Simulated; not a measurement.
# RuAl/GaN/RuAl: point defects in the barrier

Wanted: T(E) and conductance of RuAl/GaN/RuAl with and without defects. Both electrodes are RuAl B2(001) sqrt2 x sqrt2; the barrier is GaN rock salt(001) sqrt2 x sqrt2 (non-polar). In the first transport cell, after relaxation, the nearest pair of electrode and barrier is Ru–N at 2.16 Å, along the normal, at the lower face and Ru–N at 2.16 Å, along the normal, at the upper one. The defect repeats every 4.2 Å in its plane, so the defects form a dense ordered sheet. All share a net of side 4.243 Å, which strains the lower electrode by +0.0 % and the barrier by -0.6 %, against typed lattice constants near PBE's. The first steps treat the bulk electrodes alone.

Method: PBE DFT, plane waves, PAW files, in the first sound run; inputs show where later runs differ.

The structure was built from a prototype and need not be the compound's stable phase.

**1. The structure**

It takes space group Pm-3m (No. 221, cubic). Conventional cell: a = 3.000 Å, b = 3.000 Å, c = 3.000 Å, α = 90.00°, β = 90.00°, γ = 90.00°. Nearest to Ru lie 8 Al at 2.60 Å. Al has 8 Ru at 2.60 Å nearest. Farther neighbours are not listed.

**2. The strained electrode**

The electrode is held to the junction's net and relaxed along the normal; its spacing is used for the ideal lead layers.

input.yaml reads:

```yaml
crystal:
  lattice:
    - [4.243, 0.0, 0.0]
    - [0.0, 4.243, 0.0]
    - [0.0, 0.0, 2.9998221492]
  atoms:
    - { symbol: Ru, position: [0.0, 0.0, 0.0] }
    - { symbol: Ru, position: [0.5, 0.5, 0.0] }
    - { symbol: Al, position: [0.5, 0.0, 0.5] }
    - { symbol: Al, position: [0.0, 0.5, 0.5] }
kpoints:
  mp_grid: { grid: [8, 8, 10] }
scf:
  occupations: { method: fermi_dirac, width: 0.1 }
  max_iter: 150
hamiltonian:
  xc: pbe
relax:
  f_tol: 0.01
  max_steps: 40
  cell: { fix: [a, b, angles] }
```

The run is started by

```console
dft run input.yaml --threads 8 --pin off --max-ram 40960MiB --backend cuda --events-out ev --progress --plain --runs-dir out
```

Numbers of over 12 decimals in the logs are rounded to 6 here.

Output:

```text
Engine: dft, aarch64-unknown-linux-gnu
Pseudopotentials: kind: paw
Pseudopotential: Ru, paw, valence charge 16, recommended cutoff 420 eV (normal), Ru.paw
Pseudopotential: Al, paw, valence charge 3, recommended cutoff 420 eV (normal), Al.paw
Functional definition: PBE
  parameter kappa = 0.804
  parameter beta = 0.066725
  exchange = pbe_x(kappa = kappa, mu = beta*pi^2/3)
  correlation = pbe_c(beta = beta)
[...]
Crystal: 4 atoms, lattice volume = 54.006 Å³
Basis set: ecut = 420 eV, 1051 PW (Γ), exchange–correlation on 60×60×48 points (8 copies of the dense FFT grid, shifted against one another)
Bands: 23, of which v1, the nominal top of the filled ones, is band 19 counted from 1 (18 counted from 0)
Symmetry: 32 space group operations
Space group: P4/mmm (ITA 123), of the structure as read, at distance tolerance 3.8e-5 Å
k-points: 90 of 640
Non-local potential: Ru, projectors of the file, l = 0: 3, l = 1: 2, l = 2: 2, l = 3: 1
Non-local potential: Al, projectors of the file, l = 0: 2, l = 1: 2, l = 2: 1
PAW form: soft (Blöchl's): semilocal exchange-correlation on the pseudo side does not see the compensation charge
PAW one-centre angular grid: Ru, 590 points (default); XC on 64 Gauss nodes
PAW one-centre angular grid: Al, 110 points (default); XC on 64 Gauss nodes
Initial density: superposition of atomic densities (neutral atoms: chi_scale 0, normalization atom), corrected by the library's trained network
Initial wavefunctions: pseudopotential atomic-orbital guess
[...]
Functional: x = pbe(κ = 0.804, μ = 0.219515), c = pbe(β = 0.066725)
SCF iter   1: F=—  HF=-12834.992943 eV  |F-HF|=—  |Δ(HF+E_count)|=         —  Δρ=3.11e-3  dr2=6.12e-3  ethr=1.77e-3  ⟨swp⟩=5.6  Hψ=8836  notcnv=0
preconditioner: auto → Kerker (q_TF=auto, 2.573 Å⁻¹)  [metal: Δε(μ)=0.006 eV  Ē_g=5.916 eV  σ=0.100 eV  W_gap=0.01  n_scr=18 (ndim 8)  ℏωp=23.7 eV  f_vac=0.000  D(μ)=3.06/eV (n_scr^D=30)]
SCF iter   2: F=—  HF=-12834.992432 eV  |F-HF|=—  |Δ(HF+E_count)|=   5.11e-4  Δρ=1.43e-3  dr2=1.24e-3  ethr=1.61e-5  ⟨swp⟩=2.1  Hψ=3576  notcnv=0
[...]
SCF iter   6: F=-12834.992417 eV  HF=-12834.992417 eV  |F-HF|=4.04e-9  |Δ(HF+E_count)|=   3.34e-8  Δρ=4.38e-6  dr2=8.79e-9  ethr=2.63e-10  ⟨swp⟩=4.0  Hψ=6566  notcnv=0
SCF 1 converged in 6 iterations: F = -12834.992417 eV  dr2 = 8.79e-9
  greatest PAW one-centre occupation: 0.998 electrons in one spin orbital (limit 2), on the Ru atom at site 1 (counted from 0), in its partial waves of l = 0
relax step   1: F+E_penalty+E_count = -12834.99241687 eV  Δ(F+E_penalty+E_count) = +0.000e0 eV  max|allowed force component| = 3.150e-26 eV/Å  Δτ_max = 0.0000 Å  P = +0.928 GPa  Ω = 54.006 Å³  fix = [a, b, alpha, beta, gamma]  reactions: a +0.935, b +0.935 GPa  (6 SCF iters, dr2 threshold 1.00e-7 eV, accepted)
[...]
Crystal: 4 atoms, lattice volume = 54.212 Å³
[...]
iter 1 solved again at ethr=4.94e-7 eV; its pass at ethr=3.10e-3 eV (dr2=1.88e-4 eV) is discarded
SCF iter   1: F=—  HF=-12834.992596 eV  |F-HF|=—  |Δ(HF+E_count)|=         —  Δρ=5.43e-4  dr2=1.70e-4  ethr=4.94e-7  ⟨swp⟩=2.0  Hψ=10288  notcnv=0
preconditioner: auto → Kerker (q_TF=auto, 2.571 Å⁻¹)  [metal: Δε(μ)=0.007 eV  Ē_g=5.889 eV  σ=0.100 eV  W_gap=0.02  n_scr=18 (ndim 8)  ℏωp=23.7 eV  f_vac=0.000  D(μ)=3.07/eV (n_scr^D=30)]
SCF iter   2: F=—  HF=-12834.992728 eV  |F-HF|=—  |Δ(HF+E_count)|=   1.32e-4  Δρ=2.63e-4  dr2=3.34e-5  ethr=4.49e-7  ⟨swp⟩=2.3  Hψ=2864  notcnv=0
[...]
SCF iter   6: F=-12834.992721 eV  HF=-12834.992721 eV  |F-HF|=4.18e-11  |Δ(HF+E_count)|=  3.95e-10  Δρ=4.22e-7  dr2=8.80e-11  ethr=4.86e-12  ⟨swp⟩=1.2  Hψ=5540  notcnv=0
SCF 2 converged in 6 iterations: F = -12834.992721 eV  dr2 = 8.80e-11
relax step   2: F+E_penalty+E_count = -12834.99272120 eV  Δ(F+E_penalty+E_count) = -3.043e-4 eV  max|allowed force component| = 1.939e-26 eV/Å  Δτ_max = 0.0000 Å  P = +0.150 GPa  Ω = 54.212 Å³  energy of the carried Pulay correction = -8.639e-5 eV  fix = [a, b, alpha, beta, gamma]  reactions: a +0.375, b +0.375 GPa  (6 SCF iters, dr2 threshold 4.00e-7 eV, accepted)
[...]
Crystal: 4 atoms, lattice volume = 54.161 Å³
[...]
iter 1 solved again at ethr=3.27e-8 eV; its pass at ethr=3.10e-3 eV (dr2=1.24e-5 eV) is discarded
[...]
SCF iter   6: F=-12834.992791 eV  HF=-12834.992791 eV  |F-HF|=1.82e-12  |Δ(HF+E_count)|=  4.37e-11  Δρ=9.89e-8  dr2=4.56e-12  ethr=1.00e-12  ⟨swp⟩=1.0  Hψ=5596  notcnv=0
SCF 3 converged in 6 iterations: F = -12834.992791 eV  dr2 = 4.56e-12
relax step   3: F+E_penalty+E_count = -12834.99279124 eV  Δ(F+E_penalty+E_count) = -7.005e-5 eV  max|allowed force component| = 6.618e-27 eV/Å  Δτ_max = 0.0000 Å  P = +0.341 GPa  Ω = 54.161 Å³  energy of the carried Pulay correction = -6.500e-5 eV  fix = [a, b, alpha, beta, gamma]  reactions: a +0.513, b +0.513 GPa  (6 SCF iters, dr2 threshold 2.28e-7 eV, accepted)
[...]
iter 1 solved again at ethr=3.92e-8 eV; its pass at ethr=3.10e-3 eV (dr2=1.49e-5 eV) is discarded
SCF iter   1: F=—  HF=-12834.992674 eV  |F-HF|=—  |Δ(HF+E_count)|=         —  Δρ=1.18e-5  dr2=1.17e-8  ethr=3.92e-8  ⟨swp⟩=3.0  Hψ=14721  notcnv=0
SCF iter   2: F=—  HF=-12834.992862 eV  |F-HF|=—  |Δ(HF+E_count)|=   1.88e-4  Δρ=5.92e-6  dr2=2.20e-9  ethr=3.07e-11  ⟨swp⟩=2.1  Hψ=3840  notcnv=0
SCF iter   3: F=—  HF=-12834.992862 eV  |F-HF|=—  |Δ(HF+E_count)|=   1.43e-8  Δρ=2.62e-6  dr2=4.88e-10  ethr=5.80e-12  ⟨swp⟩=1.1  Hψ=2078  notcnv=0
iter 4 did not close the SCF: its close was put off for the readings that it lacked (scf_convergence_deferred on its scf_iter line)
[...]
iter 7 did not close the SCF: its close was put off for the readings that it lacked (scf_convergence_deferred on its scf_iter line)
SCF iter   7: F=-12834.992862 eV  HF=-12834.992862 eV  |F-HF|=1.82e-12  |Δ(HF+E_count)|=  3.64e-12  Δρ=4.88e-9  dr2=1.37e-14  ethr=1.00e-12  ⟨swp⟩=1.0  Hψ=2070  notcnv=0
SCF iter   8: F=-12834.992862 eV  HF=-12834.992862 eV  |F-HF|=3.64e-12  |Δ(HF+E_count)|=  3.64e-12  Δρ=6.35e-10  dr2=1.24e-16  ethr=1.00e-12  ⟨swp⟩=2.0  Hψ=4666  notcnv=0
SCF 4 converged in 8 iterations: F = -12834.992862 eV  dr2 = 1.24e-16
relax step   4: F+E_penalty+E_count = -12834.99286236 eV  Δ(F+E_penalty+E_count) = -7.112e-5 eV  max|allowed force component| = 6.311e-28 eV/Å  Δτ_max = 0.0000 Å  P = +0.341 GPa  Ω = 54.161 Å³  fix = [a, b, alpha, beta, gamma]  reactions: a +0.513, b +0.513 GPa  stress off target by 2.93e-3 GPa on what of the cell is left free  SCF on the basis re-selected at this cell (its energy is not comparable with the rows above)  (8 SCF iters)
basis re-selected at this cell: Δ(F+E_penalty+E_count) = -7.112e-5 eV, ΔP = -0.000 GPa vs the last step (what re-selecting the basis moved, of the pressure what is left beyond the Pulay correction that the steps carried, after the strain that the cell walked since its last selection, with what the two solves' SCF thresholds leave and, on support functions, any second-order correction that the steps lacked; it is no m [...]
SCF converged after 8 iterations
Free energy (F): -12834.992862 eV
Harris-Foulkes:  -12834.992862 eV  (|F-HF|=3.64e-12)
Internal energy: -12834.892230 eV  (E = F + TS)
E sigma→0 (E₀):  -12834.942546 eV
Entropy (-TS):   -0.100632 eV (-25.158 meV/atom)
Fermi energy:    15.924475 eV
--- Per-component energies (eV) ---
  E_band       = -247.077297
  E_kinetic    = 1085.445285
  E_local      = -3618.021379  (includes V_loc(G=0)·N_el)
  E_nonlocal   = 709.165881
  E_hartree    = 1285.448576
  E_xc         = -464.026570
  E_vxc        = -540.886774  (∫ρ·V_xc dr)
  E_paw        = -7858.369820  (= ΣΔE_a)
  E_vpaw       = -453.677120  (= ΣTr[D̂ρ^β])
  E_aug_tail   = -0.000339  (compensation charges beyond the density's cutoff)
  E_ewald      = -3974.533863
  E_smearing   = -0.100632  (= −TS)
  E_closure    = -0.000000  (closes the sum)
  Σ components = -12834.992862   (vs F -12834.992862, Δ=0.00e0)
--- Forces (eV/Å), atoms counted from 1 ---
  atom   1  Ru     0.00000000    -0.00000000    -0.00000000
  atom   2  Ru     0.00000000    -0.00000000     0.00000000
  atom   3  Al    -0.00000000     0.00000000     0.00000000
  atom   4  Al    -0.00000000     0.00000000     0.00000000
  max |Σ_I F_I| component: 1.51e-27 eV/Å
--- Stress (GPa, compression-positive) ---
        0.512894      -0.000000      -0.000000
       -0.000000       0.512894      -0.000000
       -0.000000      -0.000000      -0.002931
  P = ⅓ Tr σ = 0.3410 GPa (3.410 kbar)
--- Band table (eV; the first three rows and the last of 90) ---
  k-point 0: bands = [... 15 lower, 14.7350, 14.7350, 16.0662, 16.0662, 16.0840, 17.4175, 21.1559, 21.8680]
  k-point 1: bands = [... 15 lower, 15.8408, 15.8408, 15.8616, 15.8616, 16.1066, 17.4260, 21.0141, 21.1484]
  k-point 2: bands = [... 15 lower, 15.3351, 15.3351, 16.1665, 17.1332, 17.1332, 17.4481, 19.5429, 20.9172]
  k-point 89: bands = [... 15 lower, 14.5472, 14.7559, 14.7559, 14.7635, 14.7635, 17.3978, 17.3978, 21.1195]
--- Relaxed structure (3 steps of the walk, 3 accepted, 1 SCFs on fresh bases) ---
  F+E_penalty+E_count = -12834.99286236 eV   max|allowed force component| = 6.311e-28 eV/Å   (the final SCF, on the basis selected at the relaxed cell)
  cell:  # Å, volume = 54.1606 Å³
    - [4.243, 0, 0.0]
    - [0, 4.243, 0.0]
    - [0.0, 0.0, 3.008414]
  atoms:
    - { symbol: Ru, position: [0, 0, 0] }
    - { symbol: Ru, position: [0.500000, 0.500000, 0] }
    - { symbol: Al, position: [0.500000, 0, 0.5] }
    - { symbol: Al, position: [0, 0.500000, 0.5] }
```

Wall time 2.4 s (1 × NVIDIA GB200 with 8 threads of Arm Neoverse V2, shared host); peak memory 1.1 GiB.

Relaxation path:

| step | energy less that of the first step (eV) | largest force component (eV/Å) | pressure (GPa) | volume (Å³) |
| --- | --- | --- | --- | --- |
| 1 | 0.0000 | 0.0000 | 0.93 | 54.01 |
| 2 | -0.0003 | 0.0000 | 0.15 | 54.21 |
| 3 | -0.0004 | 0.0000 | 0.34 | 54.16 |
| 4* | -0.0004 | 0.0000 | 0.34 | 54.16 |

Relaxation steps marked * repeat the geometry before them on a plane-wave basis chosen anew for their cell, so energy and pressure can jump there.

Forces are held to the 32 operations that the run works with; a distortion that breaks them can't arise in this run.

| cell as run | before | after | change |
| --- | --- | --- | --- |
| a (Å) | 4.243 | 4.243 | +0.0 % |
| b (Å) | 4.243 | 4.243 | +0.0 % |
| c (Å) | 3.000 | 3.008 | +0.3 % |
| volume (Å³/atom) | 13.50 | 13.54 | +0.3 % |

This step gave:

```
free energy  : -12834.9929 eV
Fermi energy : 15.92 eV
pressure     : 0.3410 GPa
```

(Part 1 of 7 ends here.)

[Logs are printed without paths, hosts, clocks, repeated set-up lines and the standing remarks that a program may print on its own settings, such as how far it seeks lower states.]

[Hosts, paths, dates, database ids (printed as entryN), source tags and the programs' standing remarks are cut or masked in the printed files.]
